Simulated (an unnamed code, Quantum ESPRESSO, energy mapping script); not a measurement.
# CrTe in the rock-salt structure: magnetic energies in two programs

The same magnetic orders of CrTe in the rock-salt structure were run in two programs at one level. How far do energies, moments and couplings agree?

Calculated with Quantum ESPRESSO 7.5; PBE with U = 3.15 eV on Cr d, ortho-atomic projectors; plane waves, U on orthogonalised atomic orbitals unless named otherwise, collinear spin, no spin–orbit coupling.

## (1) The structure

The structure is cubic, space group Fm-3m (No. 225). Conventional cell: a = 5.752 Å, b = 5.752 Å, c = 5.752 Å, α = 90.00°, β = 90.00°, γ = 90.00°. Cr has 6 Te at 2.88 Å nearest. Nearest to Te lie 6 Cr at 2.88 Å. rocksalt prototype, lattice guessed from radii. Farther neighbours and most contacts between anions are not listed.

This cell was built for the study (rocksalt prototype, lattice guessed from radii), not taken from an experiment; the compound need not form in this structure.

The cell was relaxed beforehand in the unnamed code under PBEsol with U = 3.68 eV on Cr d, ortho-atomic projectors, from parallel moments.

## (2) The lowest order in Quantum ESPRESSO

The potential files are GBRV's for PBE; pw.x takes the functional from them.

pw.in

```
&control
  calculation = 'scf'
  prefix = 'pw'
  outdir = './tmp/'
  pseudo_dir = './pseudo/'
  verbosity = 'low'
/
&system
  ibrav = 0
  nat = 4
  ntyp = 2
  ecutwfc = 45
  ecutrho = 360
  nbnd = 35
  occupations = 'smearing'
  smearing = 'fd'
  degauss = 0.00367493
  nspin = 2
  starting_magnetization(1) = 0.2143
/
&electrons
  conv_thr = 1.0e-08
  electron_maxstep = 120
  mixing_beta = 0.3
  mixing_mode = 'plain'
/
ATOMIC_SPECIES
  Cr 51.9961 Cr.upf
  Te 127.6000 Te.upf
CELL_PARAMETERS angstrom
  0.00000000 -2.87601609 -2.87601609
  -2.87601609 0.00000000 -2.87601609
  2.87601609 2.87601609 -5.75203218
ATOMIC_POSITIONS crystal
  Cr 0.50000000 0.50000000 0.50000000
  Cr 0.00000000 0.00000000 0.00000000
  Te 0.75000000 0.75000000 0.75000000
  Te 0.25000000 0.25000000 0.25000000
K_POINTS automatic
  10 10 10 0 0 0
HUBBARD {ortho-atomic}
U Cr-3d 3.15
```

Command:

```console
OMP_NUM_THREADS=1 mpirun -n 8 pw.x -nk 8 -in pw.in > pw.out
```

Numbers of over 12 decimals in the logs are rounded to 6 here.

What it wrote:

```text
Program PWSCF v.7.5 starts
[...]
unit-cell volume          =     642.1412 (a.u.)^3
     number of atoms/cell      =            4
[...]
number of electrons       =        40.00
     number of Kohn-Sham states=           35
     kinetic-energy cutoff     =      45.0000  Ry
     charge density cutoff     =     360.0000  Ry
     scf convergence threshold =      1.0E-08
[...]
xc contribution           =     -74.44587970 Ry
     ewald contribution        =    -229.40018865 Ry
     Hubbard energy            =       0.14674132 Ry
     total magnetization       =     8.00 Bohr mag/cell
     absolute magnetization    =     9.23 Bohr mag/cell
     convergence has been achieved in  12 iterations
=------------------------------------------------------------------------------=
   JOB DONE.
=------------------------------------------------------------------------------=
[key lines of the parts left out:]
!    total energy              =    -403.81897573 Ry
the Fermi energy is     9.0238 ev
```

## (3) The same order in the unnamed code

The unnamed code runs on its own PAW potentials, with the same kind of projectors and the same U. Its orders start from carried occupation matrices.

input.yaml

```yaml
crystal:
  lattice:
    - [0.0, -2.876016089, -2.876016089]
    - [-2.876016089, 0.0, -2.876016089]
    - [2.876016089, 2.876016089, -5.752032178]
  atoms:
    - { symbol: Cr, position: [0.5, 0.5, 0.5], spin: 3.0 }
    - { symbol: Cr, position: [0.0, 0.0, 0.0], spin: 3.0 }
    - { symbol: Te, position: [0.75, 0.75, 0.75] }
    - { symbol: Te, position: [0.25, 0.25, 0.25] }
magnetization:
  spin_polarized: true
kpoints:
  mp_grid: { grid: [10, 10, 10] }
hamiltonian:
  xc: pbe
  hubbard:
    sites:
      - { species: Cr, l: d, u_eff: 3.15 }
      - { site: 0, l: d, u_eff: 3.15, starting_ns: [{ spin: up, occupation_matrix: cr1_major }, { spin: down, occupation_matrix: cr1_minor }] }
      - { site: 1, l: d, u_eff: 3.15, starting_ns: [{ spin: up, occupation_matrix: cr1_major }, { spin: down, occupation_matrix: cr1_minor }] }
    projectors: ortho-atomic
    occupation_matrices:
      cr1_major:
        matrix:
          - [0.818, 0.0, 0.0, 0.0, 0.0]
          - [0.0, 0.988, 0.0, 0.0, 0.0]
          - [0.0, 0.0, 0.988, 0.0, 0.0]
          - [0.0, 0.0, 0.0, 0.818, 0.0]
          - [0.0, 0.0, 0.0, 0.0, 0.988]
      cr1_minor:
        matrix:
          - [0.109, 0.0, 0.0, 0.0, 0.0]
          - [0.0, 0.028, 0.0, 0.0, 0.0]
          - [0.0, 0.0, 0.028, 0.0, 0.0]
          - [0.0, 0.0, 0.0, 0.109, 0.0]
          - [0.0, 0.0, 0.0, 0.0, 0.028]
scf:
  occupations: { method: fermi_dirac, width: 0.05 }
output:
  eigenvalues: true
```

Command:

```console
dft run input.yaml --threads 8 --pin off --max-ram 14336MiB --backend cpu --events-out ev --progress --plain --runs-dir out
```

What it wrote:

```text
Engine: dft, aarch64-unknown-linux-gnu
Pseudopotentials: kind: paw
Pseudopotential: Cr, paw, valence charge 14, recommended cutoff 420 eV (normal), Cr.paw
Pseudopotential: Te, paw, valence charge 16, recommended cutoff 420 eV (normal), Te.paw
Functional definition: PBE
  parameter kappa = 0.804
  parameter beta = 0.066725
  exchange = pbe_x(kappa = kappa, mu = beta*pi^2/3)
[...]
k-point 1 ↑: bands = [... 26 lower, 8.7310, 8.7310, 8.8305, 8.8305, 9.1150, 10.5854, 10.8686, 10.8686, ... 6 higher]
  k-point 2 ↑: bands = [... 26 lower, 8.6968, 8.6968, 8.6998, 8.6998, 9.1043, 10.1306, 11.0730, 11.0730, ... 6 higher]
  k-point 115 ↓: bands = [... 26 lower, 13.8161, 13.8161, 14.7589, 14.7589, 15.1516, 15.1516, 15.3902, 15.3902, ... 6 higher]
Occupation matrices written to <dir>
[key lines of the parts left out:]
SCF converged after 16 iterations
Magnetization: 8.0000 μB (34.0000 up, 26.0000 down)
Free energy (F): -20713.068271 eV
Fermi energy:    10.908550 eV
```

Run time: 8.8 s. Hardware: 8 threads; peak memory 1 GiB.

## (4) Side by side

Energies from the parallel order of the same cell, in meV a magnetic atom:

| order | QE | unnamed code | difference | largest moment, QE (μB) | largest moment, the unnamed code (μB) |
| --- | --- | --- | --- | --- | --- |
| compensated +− in cell A | 355.46 | 356.38 | 0.92 | 3.96 | 3.98 |
| compensated +− in cell B | 51.13 | 57.97 | 6.84 | 3.95 | 3.95 |
| uncompensated ++− in cell C | 210.44 | 211.38 | 0.94 | 4.02 | 4.02 |
| uncompensated ++− in cell D | 165.49 | 170.57 | 5.09 | 4.00 | 4.00 |

Couplings fitted to these energies (E = −Σ J e·e over ordered pairs):

| pair | distance (Å) | J, QE (meV) | J, the unnamed code (meV) |
| --- | --- | --- | --- |
| Cr–Cr | 4.07 | 3.30 | 3.86 |
| Cr–Cr | 5.75 | 25.5 | 25.2 |
| Cr–Cr | 7.04 | -0.228 | -0.285 |

Adding the shell at 8.13 Å gives 5.4, 26, -1.1 and -2.2 meV and a mean-field temperature of 1317 K, an exact solve that tests nothing.

## (5) Summary of results

```
largest difference in energy                   : 6.84 meV
scale of the energies                          : 355 meV
CPU time of the finished orders, unnamed       : 10 min
```

The programs differ by 6.84 meV at most, 1.9 % of the largest energy, and rank the opposed orders alike. The lowest order is parallel in both. Program and potentials change together here, so the difference cannot be laid on either alone. Moments are counted in each program's own spheres or projectors. The fits miss the energies by up to 15 and 14 meV, so couplings that add less than that to an energy are not resolved. The cell was built from a prototype and relaxed; a distortion that needs a larger cell, or another structure that the compound may prefer, is not captured.

[Logs and program files are shortened in this print: banners, set-up blocks, solver, clock and traceback lines can be left out without a mark of their own.]

[Logs are printed without paths, hosts, clocks, repeated set-up lines and the standing remarks that a program may print on its own settings, such as how far it seeks lower states.]

[Hosts, paths, dates, database ids (printed as entryN), source tags and the programs' standing remarks are cut or masked in the printed files.]

[Where a cell is said to come from a database of computed structures, the database is the Materials Project.]
